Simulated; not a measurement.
# CsSnBr3 (model cell, started as cubic perovskite with Sn in the octahedra), mode at q = (-0.5, -0.5, -0.5) of 24.1i cm⁻¹, pattern of space group no. 74: energy from the parent against largest atomic shift, fitted and tested on a withheld row

System: CsSnBr3 (model cell, started as cubic perovskite with Sn in the octahedra), mode at q = (-0.5, -0.5, -0.5) of 24.1i cm⁻¹, pattern of space group no. 74, 2 Cs, 2 Sn and 6 Br in the cell. Cell as run: a = 8.153, b = 8.153, c = 8.153 Å, angles 90.0, 60.0, 60.0°, 10 atoms. From the study “CsSnBr3 (model cell, started as cubic perovskite with Sn in the octahedra): following an unstable mode”.

Method: DFT PBEsol, scalar-relativistic, plane waves, PAW; PAW set soft_1. Settings shared by all rows: cutoff 420 eV, 6×6×6 k-mesh. Of the 4 patterns followed to their end from this parent, this one ends 0.573 meV/atom above the lowest, P4/mbm. Another end point lies within 1 meV/atom; how such a difference moves with mesh and cutoff was not tested. Each path keeps the symmetry of its pattern, so a lower phase may lie along a pattern not tried. An optical mode within 15 cm⁻¹ of zero is at the mercy of small errors in the force constants, and even its sign is uncertain. Spin-orbit coupling is left out, which can matter for the heavy elements here.

The table, with one value held back:

```csv
largest atomic shift (Å),energy from the parent (meV/atom)
0,0.000
0.04,-0.048
0.08,-0.191
0.14,?
0.22,-1.289
0.32,-2.302
0.45,-2.985
0.6,-0.854
```

Choose a law, fit it, and give the withheld energy from the parent (largest atomic shift = 0.14 Å).

**Law.** Measured from the parent, where it is zero, the energy is expanded in even powers of the amplitude, as for a mode whose two signs are alike. In symbols, E = c2 u² + c4 u⁴ + c6 u⁶, with energy from the parent in meV/atom.

**Fit.** Least squares on 6 rows gives c2 = -30.3119, c4 = 75.9806 and c6 = 4.52652.

```csv
largest atomic shift (Å),computed,fit,computed − fit
0.04,-0.048,-0.0483,0.0003
0.08,-0.191,-0.1909,-0.0001
0.22,-1.289,-1.2886,-0.0004
0.32,-2.302,-2.3024,0.0004
0.45,-2.985,-2.9849,-0.0001
0.6,-0.854,-0.8540,0.0000
```

The quadratic term is negative, so the parent is unstable along this mode; the fit's minimum lies at u = 0.443 Å, 2.99 meV/atom down.

**Prediction.** At largest atomic shift = 0.14 Å the law predicts -0.5649 meV/atom. The computed value is -0.565 meV/atom, within one unit of its last digit of the prediction. The row lies between fitted rows, so this is an interpolation. The miss is of the size of the rounding of the printed values.

Measured cost of this study's runs, whether or not they are used above (PBEsol, CsSnBr3, cutoff 420 eV), all on 4 threads of Arm Neoverse V1, shared host:

| run | atoms | k-mesh | q-mesh | runs | wall time |
| --- | --- | --- | --- | --- | --- |
| SCF | 5 | 4×4×4 | – | 1 | 1.3 s |
| cell relaxation | 5 | 6×6×6 | – | 2 | 4.8 to 8.8 s each |
| DFPT phonons | 5 | 6×6×6 | – | 1 | 44 s |
| DFPT phonons | 5 | 6×6×6 | 2×2×2 | 1 | 4 min |
| SCF | 10 | 6×6×6 | – | 32 | 7.7 to 25 s each |
| cell relaxation | 10 | 6×6×6 | – | 6 | 28 s to 1.8 min each |
| DFPT phonons | 10 | 6×6×6 | – | 3 | 17 to 20 min each |

[Logs are printed without paths, hosts, clocks, repeated set-up lines and the standing remarks that a program may print on its own settings, such as how far it seeks lower states.]

[Hosts, paths, dates, database ids (printed as entryN), source tags and the programs' standing remarks are cut or masked in the printed files.]
